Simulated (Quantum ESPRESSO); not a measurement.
# In2Te2, 2 layers, AA' stacking, stepped through the field along the normal, part 3 of 4

Wanted: a table for In2Te2, 2 layers, AA' stacking against the field along the normal, and what can be fitted to it.

Quantum ESPRESSO 7.5; plane-wave DFT, PBE, GBRV ultrasoft pseudopotentials.

So far. Step 2 (Relaxing cell and ions of the reference):  The last row is no step: it is a fresh SCF in the final cell with a new plane-wave basis, +1 meV from the row before.

### Step 5. Band structure, 0 V/Å

Bands along a path place the edges.

m0.bands.in reads:

```
&control
  prefix = 'm0.bands'
  outdir = './out'
  pseudo_dir = './pseudo'
  calculation = 'bands'
  tefield = .true.
  dipfield = .true.
/
&system
  ibrav = 0
  nat = 8
  ntyp = 2
  ecutwfc = 40
  ecutrho = 200
  occupations = 'smearing'
  smearing = 'fd'
  degauss = 0.002
  edir = 3
  emaxpos = 0.97
  eopreg = 0.04
  eamp = 0.0
  nbnd = 44
/
&electrons
  conv_thr = 1e-07
  mixing_beta = 0.4
  electron_maxstep = 120
  mixing_mode = 'local-TF'
/
ATOMIC_SPECIES
  Te  127.6000  te_pbe_v1.uspp.F.UPF
  In  114.8180  in_pbe_v1.4.uspp.F.UPF
CELL_PARAMETERS angstrom
  4.31690620300000 0.00000000000000 0.00000000000000
  -2.15845310100000 3.73855043800000 0.00000000000000
  0.00000000000000 0.00000000000000 30.79866700600000
ATOMIC_POSITIONS crystal
  Te  0.333333333300 0.666666666700 0.266018939700
  In  0.000000000000 0.000000000000 0.311668162700
  In  0.000000000000 0.000000000000 0.402236643800
  Te  0.333333333300 0.666666666700 0.447905437600
  Te  0.000000000000 0.000000000000 0.552094562400
  In  0.333333333300 0.666666666700 0.597763356200
  In  0.333333333300 0.666666666700 0.688331837300
  Te  0.000000000000 0.000000000000 0.733981060300
K_POINTS crystal_b
4
  0.0000000000 0.0000000000 0.0000000000 10
  0.5000000000 0.0000000000 0.0000000000 10
  0.3333333333 0.3333333333 0.0000000000 10
  0.0000000000 0.0000000000 0.0000000000 1
```

On the command line:

```sh
> cp -r out/m0.scf.save out/m0.bands.save
> cp out/m0.scf.xml out/m0.bands.xml
> OMP_NUM_THREADS=1 mpirun -n 4 pw.x -nk 4 -in m0.bands.in > m0.bands.out
```

The log of the run:

```text
[banner, memory and clock lines left out]
Program PWSCF v.7.5 starts

          URL

     Presently no symmetry can be used with electric field

     Atomic positions and unit cell read from directory:
     ./out/m0.bands.save/

     G-vector sticks info

     bravais-lattice index     =            0
     lattice parameter (alat)  =       8.1578  a.u.
     unit-cell volume          =    3354.3191 (a.u.)^3
     number of atoms/cell      =            8
     number of atomic types    =            2
     number of electrons       =        76.00
     number of Kohn-Sham states=           44
     kinetic-energy cutoff     =      40.0000  Ry
     charge density cutoff     =     200.0000  Ry
     Exchange-correlation=  SLA  PW   PBX  PBC
                           (   1   4   3   4   0   0   0)

     celldm(1)=   8.157770  celldm(2)=   0.000000  celldm(3)=   0.000000
     celldm(4)=   0.000000  celldm(5)=   0.000000  celldm(6)=   0.000000

     crystal axes: (cart. coord. in units of alat)
               a(1) = (   1.000000   0.000000   0.000000 )
               a(2) = (  -0.500000   0.866025   0.000000 )
               a(3) = (   0.000000   0.000000   7.134430 )

     reciprocal axes: (cart. coord. in units 2 pi/alat)
               b(1) = (  1.000000  0.577350 -0.000000 )
               b(2) = (  0.000000  1.154701  0.000000 )
               b(3) = (  0.000000 -0.000000  0.140165 )

     PseudoPot. # 1 for Te read from file:
     ./pseudo/te_pbe_v1.uspp.F.UPF
     Pseudo is Ultrasoft + core correction, Zval =  6.0
     Generated by new atomic code, or converted to UPF format
     Using radial grid of  891 points,  5 beta functions with:
                l(1) =   0
                l(2) =   0
                l(3) =   1
                l(4) =   1
                l(5) =   2
     Q(r) pseudized with  6 coefficients,  rinner =    1.800   1.800   1.800
                                                       1.800   1.800

     PseudoPot. # 2 for In read from file:
     ./pseudo/in_pbe_v1.4.uspp.F.UPF
     Pseudo is Ultrasoft + core correction, Zval = 13.0
     Generated by new atomic code, or converted to UPF format
     Using radial grid of  889 points,  6 beta functions with:
                l(1) =   0
                l(2) =   0
                l(3) =   1
                l(4) =   1
                l(5) =   2
                l(6) =   2
     Q(r) pseudized with  6 coefficients,  rinner =    1.400   1.400   1.400
                                                       1.400   1.400

     atomic species   valence    mass     pseudopotential
     Te                6.00   127.60000     Te( 1.00)
     In               13.00   114.81800     In( 1.00)

     No symmetry found

   Cartesian axes

     site n.     atom                  positions (alat units)
         1        Te     tau(   1) = (   0.0000000   0.5773503   1.8978936  )
         2        In     tau(   2) = (   0.0000000   0.0000000   2.2235748  )
         3        In     tau(   3) = (   0.0000000   0.0000000   2.8697294  )
         4        Te     tau(   4) = (   0.0000000   0.5773503   3.1955502  )
         5        Te     tau(   5) = (   0.0000000   0.0000000   3.9388802  )
         6        In     tau(   6) = (   0.0000000   0.5773503   4.2647011  )
         7        In     tau(   7) = (   0.0000000   0.5773503   4.9108556  )
         8        Te     tau(   8) = (   0.0000000   0.0000000   5.2365368  )

     number of k points=    31  Fermi-Dirac smearing, width (Ry)=  0.0020
                       cart. coord. in units 2pi/alat
        k(    1) = (   0.0000000   0.0000000   0.0000000), wk =   0.0645161
        k(    2) = (   0.0500000   0.0288675   0.0000000), wk =   0.0645161
        k(    3) = (   0.1000000   0.0577350   0.0000000), wk =   0.0645161
        k(    4) = (   0.1500000   0.0866025   0.0000000), wk =   0.0645161
        k(    5) = (   0.2000000   0.1154701   0.0000000), wk =   0.0645161
        k(    6) = (   0.2500000   0.1443376   0.0000000), wk =   0.0645161
        k(    7) = (   0.3000000   0.1732051   0.0000000), wk =   0.0645161
        k(    8) = (   0.3500000   0.2020726   0.0000000), wk =   0.0645161
        k(    9) = (   0.4000000   0.2309401   0.0000000), wk =   0.0645161
        k(   10) = (   0.4500000   0.2598076   0.0000000), wk =   0.0645161
        k(   11) = (   0.5000000   0.2886751   0.0000000), wk =   0.0645161
        k(   12) = (   0.4833333   0.3175426   0.0000000), wk =   0.0645161
        k(   13) = (   0.4666667   0.3464102   0.0000000), wk =   0.0645161
        k(   14) = (   0.4500000   0.3752777   0.0000000), wk =   0.0645161
        k(   15) = (   0.4333333   0.4041452   0.0000000), wk =   0.0645161
        k(   16) = (   0.4166667   0.4330127   0.0000000), wk =   0.0645161
        k(   17) = (   0.4000000   0.4618802   0.0000000), wk =   0.0645161
        k(   18) = (   0.3833333   0.4907477   0.0000000), wk =   0.0645161
        k(   19) = (   0.3666667   0.5196152   0.0000000), wk =   0.0645161
        k(   20) = (   0.3500000   0.5484828   0.0000000), wk =   0.0645161
        k(   21) = (   0.3333333   0.5773503   0.0000000), wk =   0.0645161
        k(   22) = (   0.3000000   0.5196152   0.0000000), wk =   0.0645161
        k(   23) = (   0.2666667   0.4618802   0.0000000), wk =   0.0645161
        k(   24) = (   0.2333333   0.4041452   0.0000000), wk =   0.0645161
        k(   25) = (   0.2000000   0.3464102   0.0000000), wk =   0.0645161
        k(   26) = (   0.1666667   0.2886751   0.0000000), wk =   0.0645161
        k(   27) = (   0.1333333   0.2309401   0.0000000), wk =   0.0645161
        k(   28) = (   0.1000000   0.1732051   0.0000000), wk =   0.0645161
        k(   29) = (   0.0666667   0.1154701   0.0000000), wk =   0.0645161
        k(   30) = (   0.0333333   0.0577350   0.0000000), wk =   0.0645161
        k(   31) = (   0.0000000   0.0000000   0.0000000), wk =   0.0645161

     Dense  grid:   160389 G-vectors     FFT dimensions: (  40,  40, 270)

     Smooth grid:   114883 G-vectors     FFT dimensions: (  36,  36, 240)

     The potential is recalculated from file :
     ./out/m0.bands.save/charge-density

     negative rho (up, down):  1.274E-04 0.000E+00

     Adding external electric field

     Computed dipole along edir(3) :
        Dipole               -0.0000 Ry au,         -0.0001 Debye
        Dipole field         -0.0000 Ry au,

        Potential amp.        0.0000 Ry
        Total length         55.8730 bohr

     Starting wfcs are   52 randomized atomic wfcs

     Band Structure Calculation
     Davidson diagonalization with overlap

     ethr =  1.32E-10,  avg # of iterations = 49.9

     End of band structure calculation

[...]
-13.5762 -13.5760 -13.5115 -13.5108 -13.4274 -13.4271 -13.3946 -13.3941
   -13.3432 -13.3431 -13.2994 -13.2993 -13.2825 -13.2823 -13.2028 -13.2026
   -13.1778 -13.1776 -13.0125 -13.0123  -9.3835  -9.2775  -9.2428  -9.2176
    -4.9998  -4.9327  -4.1179  -4.0259  -1.9916  -1.8458  -1.3446  -1.2829
    -1.0786  -1.0296  -0.7277  -0.7169  -0.3766  -0.2642   2.4081   2.8694
     3.0905   3.1871   4.1870   4.4671

          k = 0.4167 0.4330 0.0000 ( 14366 PWs)   bands (ev):

   -13.5754 -13.5752 -13.5117 -13.5111 -13.4291 -13.4288 -13.3943 -13.3939
   -13.3409 -13.3408 -13.3015 -13.3014 -13.2838 -13.2837 -13.2011 -13.2009
   -13.1795 -13.1793 -13.0120 -13.0119  -9.3546  -9.2574  -9.2205  -9.1995
    -4.9856  -4.9246  -4.0958  -4.0126  -1.9822  -1.9726  -1.5164  -1.4249
    -1.2622  -1.0629  -0.7568  -0.7035  -0.3523  -0.2761   2.5600   2.9724
     3.1059   3.1878   4.3204   4.3913

          k = 0.4000 0.4619 0.0000 ( 14316 PWs)   bands (ev):

   -13.5746 -13.5744 -13.5119 -13.5114 -13.4308 -13.4305 -13.3941 -13.3938
   -13.3384 -13.3383 -13.3035 -13.3034 -13.2849 -13.2848 -13.1992 -13.1990
   -13.1813 -13.1811 -13.0116 -13.0114  -9.3227  -9.2373  -9.1967  -9.1804
    -4.9720  -4.9190  -4.0739  -4.0022  -2.1093  -2.0069  -1.6855  -1.5401
    -1.4031  -1.0468  -0.7987  -0.6789  -0.3356  -0.2963   2.6948   2.9810
     3.0430   3.2148   4.3529   4.4488

          k = 0.3833 0.4907 0.0000 ( 14334 PWs)   bands (ev):

   -13.5739 -13.5737 -13.5123 -13.5118 -13.4322 -13.4320 -13.3941 -13.3939
   -13.3361 -13.3360 -13.3056 -13.3055 -13.2859 -13.2857 -13.1972 -13.1970
   -13.1833 -13.1831 -13.0112 -13.0110  -9.2900  -9.2199  -9.1736  -9.1620
    -4.9605  -4.9174  -4.0546  -3.9972  -2.2339  -2.0688  -1.8320  -1.6598
    -1.4352  -1.0041  -0.8520  -0.6553  -0.3273  -0.3232   2.8028   2.8634
     3.0799   3.1877   4.3632   4.5303

          k = 0.3667 0.5196 0.0000 ( 14332 PWs)   bands (ev):

   -13.5733 -13.5731 -13.5126 -13.5123 -13.4334 -13.4331 -13.3943 -13.3941
   -13.3342 -13.3340 -13.3072 -13.3071 -13.2866 -13.2864 -13.1953 -13.1951
   -13.1852 -13.1850 -13.0108 -13.0107  -9.2588  -9.2081  -9.1535  -9.1463
    -4.9516  -4.9208  -4.0396  -3.9993  -2.3313  -2.1395  -1.9431  -1.7657
    -1.3848  -0.9874  -0.8780  -0.6467  -0.3494  -0.3282   2.7553   2.9049
     3.0861   3.1400   4.4061   4.5658

          k = 0.3500 0.5485 0.0000 ( 14344 PWs)   bands (ev):

   -13.5729 -13.5727 -13.5129 -13.5127 -13.4341 -13.4339 -13.3945 -13.3943
   -13.3329 -13.3327 -13.3083 -13.3082 -13.2869 -13.2867 -13.1936 -13.1935
   -13.1870 -13.1867 -13.0106 -13.0105  -9.2321  -9.2050  -9.1391  -9.1356
    -4.9446  -4.9282  -4.0287  -4.0077  -2.3923  -2.1910  -2.0113  -1.8329
    -1.2935  -1.0649  -0.8171  -0.6708  -0.3615  -0.3383   2.6953   2.9747
     3.0677   3.0984   4.4635   4.5621

          k = 0.3333 0.5774 0.0000 ( 14376 PWs)   bands (ev):

   -13.5728 -13.5727 -13.5131 -13.5130 -13.4343 -13.4341 -13.3946 -13.3944
   -13.3325 -13.3323 -13.3088 -13.3087 -13.2870 -13.2868 -13.1929 -13.1927
   -13.1879 -13.1875 -13.0105 -13.0103  -9.2130  -9.2130  -9.1327  -9.1325
    -4.9374  -4.9372  -4.0191  -4.0190  -2.4129  -2.2096  -2.0339  -1.8553
    -1.1785  -1.1785  -0.7348  -0.7347  -0.3539  -0.3539   2.6750   3.0284
     3.0285   3.0823   4.5222   4.5224

          k = 0.3000 0.5196 0.0000 ( 14328 PWs)   bands (ev):

   -13.5734 -13.5732 -13.5122 -13.5118 -13.4335 -13.4333 -13.3938 -13.3936
   -13.3338 -13.3336 -13.3077 -13.3076 -13.2868 -13.2867 -13.1949 -13.1947
   -13.1855 -13.1852 -13.0110 -13.0108  -9.2695  -9.2105  -9.1596  -9.1507
    -4.9426  -4.9072  -4.0241  -3.9797  -2.3344  -2.1346  -1.9510  -1.7734
    -1.4473  -0.9839  -0.8624  -0.6427  -0.3276  -0.3184   2.7509   2.9291
     3.1100   3.1429   4.3647   4.6043

          k = 0.2667 0.4619 0.0000 ( 14302 PWs)   bands (ev):

   -13.5751 -13.5749 -13.5086 -13.5080 -13.4313 -13.4311 -13.3910 -13.3907
   -13.3364 -13.3362 -13.3064 -13.3063 -13.2870 -13.2869 -13.1974 -13.1972
   -13.1821 -13.1818 -13.0127 -13.0126  -9.3840  -9.2740  -9.2404  -9.2132
    -4.9008  -4.8343  -3.9592  -3.8711  -2.1200  -1.9248  -1.7353  -1.7170
    -1.5577  -1.2095  -0.7484  -0.5634  -0.3112  -0.1404   2.8692   2.9502
     3.1927   3.3032   4.1613   4.5939

          k = 0.2333 0.4041 0.0000 ( 14326 PWs)   bands (ev):

   -13.5777 -13.5775 -13.5016 -13.5007 -13.4287 -13.4285 -13.3854 -13.3848
   -13.3386 -13.3385 -13.3068 -13.3067 -13.2886 -13.2884 -13.1985 -13.1983
   -13.1789 -13.1787 -13.0162 -13.0160  -9.5485  -9.4030  -9.3736  -9.3207
    -4.7961  -4.7165  -3.7905  -3.6639  -1.9460  -1.7981  -1.6159  -1.4214
    -1.4201  -1.2531  -0.9238  -0.3623  -0.2115   0.0819   2.8883   3.2061
     3.2796   3.4986   3.9986   4.5101

          k = 0.2000 0.3464 0.0000 ( 14326 PWs)   bands (ev):

   -13.5808 -13.5806 -13.4909 -13.4899 -13.4260 -13.4258 -13.3765 -13.3759
   -13.3397 -13.3395 -13.3093 -13.3092 -13.2918 -13.2916 -13.1975 -13.1973
   -13.1761 -13.1759 -13.0214 -13.0212  -9.7446  -9.5747  -9.5437  -9.4673
    -4.6486  -4.5879  -3.5176  -3.3664  -2.0406  -1.5501  -1.4213  -1.2306
    -1.0881  -1.0548  -0.8985  -0.4402   0.1348   0.2732   2.9750   3.3322
     3.3995   3.6303   4.0028   4.4570

          k = 0.1667 0.2887 0.0000 ( 14320 PWs)   bands (ev):

   -13.5841 -13.5840 -13.4770 -13.4761 -13.4236 -13.4234 -13.3653 -13.3647
   -13.3395 -13.3393 -13.3137 -13.3136 -13.2967 -13.2965 -13.1944 -13.1941
   -13.1738 -13.1736 -13.0281 -13.0279  -9.9497  -9.7634  -9.7292  -9.6348
    -4.5050  -4.5020  -3.1674  -3.0302  -1.9535  -1.5174  -1.1739  -1.0105
    -0.8250  -0.6740  -0.5300  -0.5174   0.4043   0.4599   3.0813   3.3235
     3.4747   3.6650   4.1708   4.4423

          k = 0.1333 0.2309 0.0000 ( 14308 PWs)   bands (ev):

   -13.5875 -13.5873 -13.4613 -13.4605 -13.4218 -13.4216 -13.3529 -13.3525
   -13.3379 -13.3377 -13.3193 -13.3192 -13.3026 -13.3024 -13.1893 -13.1890
   -13.1719 -13.1718 -13.0357 -13.0355 -10.1437  -9.9463  -9.9090  -9.8020
    -4.4867  -4.4102  -2.7890  -2.7549  -1.6495  -1.2964  -1.0942  -0.6128
    -0.5425  -0.4288  -0.3108  -0.1814   0.4679   0.7317   3.1531   3.2447
     3.5506   3.6967   4.2460   4.3491

          k = 0.1000 0.1732 0.0000 ( 14299 PWs)   bands (ev):

   -13.5905 -13.5903 -13.4457 -13.4452 -13.4208 -13.4206 -13.3424 -13.3421
   -13.3343 -13.3341 -13.3252 -13.3251 -13.3087 -13.3085 -13.1827 -13.1825
   -13.1705 -13.1703 -13.0435 -13.0433 -10.3103 -10.1057 -10.0659  -9.9504
    -4.5238  -4.3751  -2.6203  -2.4511  -1.1620  -0.9004  -0.7929  -0.4510
    -0.2670  -0.0883  -0.0009   0.1124   0.4786   0.9219   3.0415   3.1547
     3.7090   3.7436   4.1137   4.2047

          k = 0.0667 0.1155 0.0000 ( 14303 PWs)   bands (ev):

   -13.5931 -13.5929 -13.4323 -13.4320 -13.4202 -13.4201 -13.3375 -13.3374
   -13.3302 -13.3301 -13.3272 -13.3269 -13.3140 -13.3138 -13.1760 -13.1758
   -13.1695 -13.1693 -13.0505 -13.0503 -10.4376 -10.2282 -10.1868 -10.0659
    -4.5769  -4.3784  -2.5923  -2.2191  -0.5843  -0.4034  -0.3237  -0.2052
    -0.0082   0.1650   0.2290   0.3281   0.4623   1.0131   2.6922   3.0370
     3.6008   3.6999   4.0615   4.2216

          k = 0.0333 0.0577 0.0000 ( 14345 PWs)   bands (ev):

   -13.5948 -13.5946 -13.4232 -13.4231 -13.4201 -13.4199 -13.3355 -13.3353
   -13.3336 -13.3335 -13.3211 -13.3209 -13.3177 -13.3175 -13.1708 -13.1706
   -13.1689 -13.1688 -13.0557 -13.0555 -10.5172 -10.3052 -10.2628 -10.1390
    -4.6185  -4.3925  -2.6006  -2.1036  -0.0562   0.0248   0.1463   0.1700
     0.1726   0.3159   0.3666   0.4469   0.4558   1.0018   2.2655   2.8114
     3.2653   3.3109   4.3329   4.4263

          k = 0.0000 0.0000 0.0000 ( 14391 PWs)   bands (ev):

   -13.5955 -13.5953 -13.4202 -13.4202 -13.4200 -13.4200 -13.3349 -13.3349
   -13.3347 -13.3347 -13.3190 -13.3190 -13.3188 -13.3188 -13.1687 -13.1687
   -13.1686 -13.1686 -13.0576 -13.0574 -10.5443 -10.3314 -10.2887 -10.1640
    -4.6339  -4.3992  -2.6069  -2.0712   0.1854   0.1981   0.1981   0.3648
     0.3648   0.4122   0.4122   0.4966   0.4966   0.9487   2.0241   2.6756
     3.0960   3.1076   4.4730   4.4730

     XML data file, pseudopotentials, collected wavefunctions

                                        0.00s GPU  (     532 calls)
```

Wall time 2 min (4 MPI ranks of Arm Neoverse V1, shared host); peak memory 0.74 GiB; 7.8 min of CPU time.

Numbers from this step:

| Quantity | Value |
| --- | --- |
| valence top, on the run's zero | 1.018 eV |
| gap by band count | 0.9433 eV |

Band numbers count within the set of bands kept for display. Electronic bands along the path, in eV, zero at the highest filled level of the SCF mesh; v1 is the highest filled band, c1 the lowest empty one:

```
  point     v4     v3     v2     v1    c1    c2    c3    c4
      Γ  -0.54  -0.45  -0.45   0.00  1.08  1.73  2.15  2.16
halfway  -1.11  -0.98  -0.55  -0.35  1.87  1.94  2.04  2.26
      M  -1.55  -1.49  -1.41  -1.21  1.01  1.53  1.67  1.97
halfway  -1.71  -1.65  -1.30  -1.22  1.61  2.02  2.16  2.24
      K  -1.68  -1.68  -1.30  -1.30  1.73  2.08  2.08  2.13
halfway  -1.48  -1.47  -0.54  -0.49  2.13  2.37  2.53  2.72
      Γ  -0.54  -0.45  -0.45   0.00  1.08  1.73  2.15  2.16
```

Along this path the valence top lies between Γ and M and the conduction bottom at M.

### Step 6. Self-consistent run, 0.05 V/Å

m1.scf.in reads:

```
&control
  prefix = 'm1.scf'
  outdir = './out'
  pseudo_dir = './pseudo'
  calculation = 'scf'
  tprnfor = .true.
  tefield = .true.
  dipfield = .true.
/
&system
  ibrav = 0
  nat = 8
  ntyp = 2
  ecutwfc = 40
  ecutrho = 200
  occupations = 'smearing'
  smearing = 'fd'
  degauss = 0.002
  edir = 3
  emaxpos = 0.97
  eopreg = 0.04
  eamp = 0.00097235
  nbnd = 44
/
&electrons
  conv_thr = 1e-09
  mixing_beta = 0.4
  electron_maxstep = 120
  mixing_mode = 'plain'
  startingpot = 'file'
/
ATOMIC_SPECIES
  Te  127.6000  te_pbe_v1.uspp.F.UPF
  In  114.8180  in_pbe_v1.4.uspp.F.UPF
CELL_PARAMETERS angstrom
  4.31690620300000 0.00000000000000 0.00000000000000
  -2.15845310100000 3.73855043800000 0.00000000000000
  0.00000000000000 0.00000000000000 30.79866700600000
ATOMIC_POSITIONS crystal
  Te  0.333333333300 0.666666666700 0.266018939700
  In  0.000000000000 0.000000000000 0.311668162700
  In  0.000000000000 0.000000000000 0.402236643800
  Te  0.333333333300 0.666666666700 0.447905437600
  Te  0.000000000000 0.000000000000 0.552094562400
  In  0.333333333300 0.666666666700 0.597763356200
  In  0.333333333300 0.666666666700 0.688331837300
  Te  0.000000000000 0.000000000000 0.733981060300
K_POINTS automatic
  6 6 1 0 0 0
```

On the command line:

```sh
> cp -r out/m0.scf.save out/m1.scf.save
> OMP_NUM_THREADS=1 mpirun -n 4 pw.x -nk 2 -in m1.scf.in > m1.scf.out
```

The log of the run:

```text
[banner, memory and clock lines left out]
Program PWSCF v.7.5 starts
[...]
number of electrons       =        76.00
     number of Kohn-Sham states=           44
     kinetic-energy cutoff     =      40.0000  Ry
     charge density cutoff     =     200.0000  Ry
[...]
number of k points=    20  Fermi-Dirac smearing, width (Ry)=  0.0020
[...]
Dense  grid:   160389 G-vectors     FFT dimensions: (  40,  40, 270)
[...]
The initial density is read from file :
[...]
negative rho (up, down):  1.274E-04 0.000E+00
[...]
Starting wfcs are   52 randomized atomic wfcs
[...]
negative rho (up, down):  1.268E-04 0.000E+00
[...]
estimated scf accuracy    <       0.01703550 Ry
[...]
negative rho (up, down):  1.263E-04 0.000E+00
[...]
estimated scf accuracy    <       0.65582452 Ry
[...]
negative rho (up, down):  1.265E-04 0.000E+00
[...]
estimated scf accuracy    <       0.00189335 Ry
[...]
negative rho (up, down):  1.267E-04 0.000E+00
[...]
estimated scf accuracy    <       0.00097800 Ry
[...]
negative rho (up, down):  1.268E-04 0.000E+00
[...]
estimated scf accuracy    <       0.00061493 Ry
[...]
negative rho (up, down):  1.270E-04 0.000E+00
[...]
estimated scf accuracy    <       0.00034010 Ry
[...]
negative rho (up, down):  1.271E-04 0.000E+00
[...]
estimated scf accuracy    <       0.00012241 Ry
[...]
negative rho (up, down):  1.272E-04 0.000E+00
[...]
estimated scf accuracy    <       0.00005136 Ry
[...]
negative rho (up, down):  1.273E-04 0.000E+00
[...]
estimated scf accuracy    <       0.00001475 Ry
[...]
negative rho (up, down):  1.274E-04 0.000E+00
[...]
estimated scf accuracy    <       0.00000192 Ry
[...]
negative rho (up, down):  1.274E-04 0.000E+00
[...]
estimated scf accuracy    <       0.00000002 Ry
[...]
negative rho (up, down):  1.274E-04 0.000E+00
[...]
estimated scf accuracy    <          4.1E-09 Ry
[...]
negative rho (up, down):  1.274E-04 0.000E+00
[...]
estimated scf accuracy    <          1.2E-09 Ry
[...]
negative rho (up, down):  1.274E-04 0.000E+00
[...]
Computed dipole along edir(3) :
        Dipole                0.1341 Ry au,          0.3410 Debye
        Dipole field          0.0005 Ry au,
        E field amplitude [Ha a.u.]:  9.7235E-04
        Potential amp.        0.0525 Ry
        Total length         55.8730 bohr
[...]
the Fermi energy is     1.4643 ev
!    total energy              =    -640.09492710 Ry
     estimated scf accuracy    <          7.9E-11 Ry
     smearing contrib. (-TS)   =      -0.00000000 Ry
     internal energy E=F+TS    =    -640.09492710 Ry
[...]
one-electron contribution =   -2825.53616296 Ry
     hartree contribution      =    1446.72142955 Ry
     xc contribution           =    -208.85790341 Ry
     ewald contribution        =     947.57790317 Ry
     electric field correction =      -0.00019346 Ry
     convergence has been achieved in  14 iterations
     negative rho (up, down):  1.274E-04 0.000E+00
[...]
Total force =     0.005858     Total SCF correction =     0.000025
[...]
```

Run time: 2.3 min. Hardware: 4 MPI ranks; peak memory 1 GiB.

Numbers from this step:

| Item | Value |
| --- | --- |
| free energy | -8708.9351 eV |
| Fermi energy | 1.464 eV |
| dipole along the normal | 0.07099 e·Å |
| valence top, on the run's zero | 0.9564 eV |
| conduction bottom, on the run's zero | 1.968 eV |
| gap by band count | 1.012 eV |

(Part 3 of 4 ends here.)

[Logs are printed without paths, hosts, clocks, repeated set-up lines and the standing remarks that a program may print on its own settings, such as how far it seeks lower states.]

[Hosts, paths, dates, database ids (printed as entryN), source tags and the programs' standing remarks are cut or masked in the printed files.]

[Maps of the electrostatic potential energy from the unnamed code leave out the sawtooth potential of an applied field or a dipole correction, so their vacuum need not be flat; planar profiles and work functions include it.]
